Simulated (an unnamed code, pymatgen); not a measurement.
## Powder pattern of InAsOs₅

```cif
data_sample
_cell_length_a 4.05199
_cell_length_b 4.05199
_cell_length_c 6.57905
_cell_angle_alpha 90.0000
_cell_angle_beta 90.0000
_cell_angle_gamma 90.0000
_space_group_name_H-M_alt 'P4/mmm'
_space_group_IT_number 123
loop_
_space_group_symop_operation_xyz
  'x,y,z'
  '-x,-y,-z'
  '-y,x,z'
  'y,-x,-z'
  '-x,-y,z'
  'x,y,-z'
  'y,-x,z'
  '-y,x,-z'
  'x,-y,-z'
  '-x,y,z'
  '-y,-x,-z'
  'y,x,z'
  '-x,y,-z'
  'x,-y,z'
  'y,x,-z'
  '-y,-x,z'
loop_
_atom_site_label
_atom_site_type_symbol
_atom_site_fract_x
_atom_site_fract_y
_atom_site_fract_z
_atom_site_occupancy
  Os1 Os 0.000000 0.000000 0.000000 1
  Os2 Os 0.500000 0.000000 0.71213 1
  In1 In 0.500000 0.500000 0.000000 1
  As1 As 0.000000 0.000000 0.500000 1
```

A made-up structure: cell and coordinates come from a PBEsol relaxation of a made-up starting structure.

Give the powder pattern for neutrons of λ = 1.909 Å (absorption by In left out), 2θ from 5° to 90° (lines of intensity 2 or more; isotropic B of 0.41 Å² (Os), 0.37 Å² (In) and 0.5 Å² (As)).

```csv
2θ (°),d (Å),I,hkl
27.250,4.0520,8.3,100
33.735,3.2895,4.4,002
38.919,2.8652,11.2,110
42.613,2.6269,13.7,111
43.893,2.5539,6.8,102
51.602,2.1930,9.6,003
52.436,2.1605,100.0,112
56.215,2.0260,51.9,200
63.570,1.8121,3.6,210
66.474,1.7415,7.5,113
67.189,1.7251,5.3,202
70.947,1.6448,9.3,004
73.936,1.5872,5.7,212
77.557,1.5240,2.7,104
79.793,1.4881,19.8,203
83.560,1.4326,29.1,220
```

The strongest lines are 112 at 52.44°, 200 at 56.22° and 220 at 83.56°. These are simulated lines (pymatgen; kinematic powder neutron diffraction, constant wavelength, bound coherent scattering lengths of natural elements, Lorentz factor 1/(sin² θ cos θ), nuclear scattering alone).

Intensity goes as |F|² × multiplicity × Lorentz factor, with F = Σ b exp(−B s²) × Σ exp 2πi(hx + ky + lz) over the elements, s = sin θ/λ (b in fm):

| hkl | s (Å⁻¹) | Os: b·T × phase sum | In: b·T × phase sum | As: b·T × phase sum | abs F | m | L | I |
| --- | --- | --- | --- | --- | --- | --- | --- | --- |
| 112 | 0.231 | 10.47 × (4.56) | 3.99 × (1.00) | 6.41 × (1.00) | 58.1 | 8 | 5.7 | 100.0 |
| 202 | 0.290 | 10.34 × (-2.56) | 3.94 × (1.00) | 6.31 × (1.00) | 16.2 | 8 | 3.9 | 5.3 |
| 102 | 0.196 | 10.53 × (1.00) | 4.01 × (-1.00) | 6.46 × (1.00) | 13.0 | 8 | 7.7 | 6.8 |

For 112, |F| is 93 % of what all atoms in phase would give; for 102 it is 21 %.

Run times and hardware (InAsOs5), all on 4 threads of Arm Neoverse V2, shared host:

| program | run | level | atoms | k-mesh | cutoff | wall time |
| --- | --- | --- | --- | --- | --- | --- |
| pymatgen | neutron powder pattern | – | – | – | – | 1.2 s |
| unnamed code | cell relaxation | PBEsol | 7 | 7×7×4 | 420 eV | 17 s |

[Logs are printed without paths, hosts, clocks, repeated set-up lines and the standing remarks that a program may print on its own settings, such as how far it seeks lower states.]

[A formula made up here can match a known compound.]
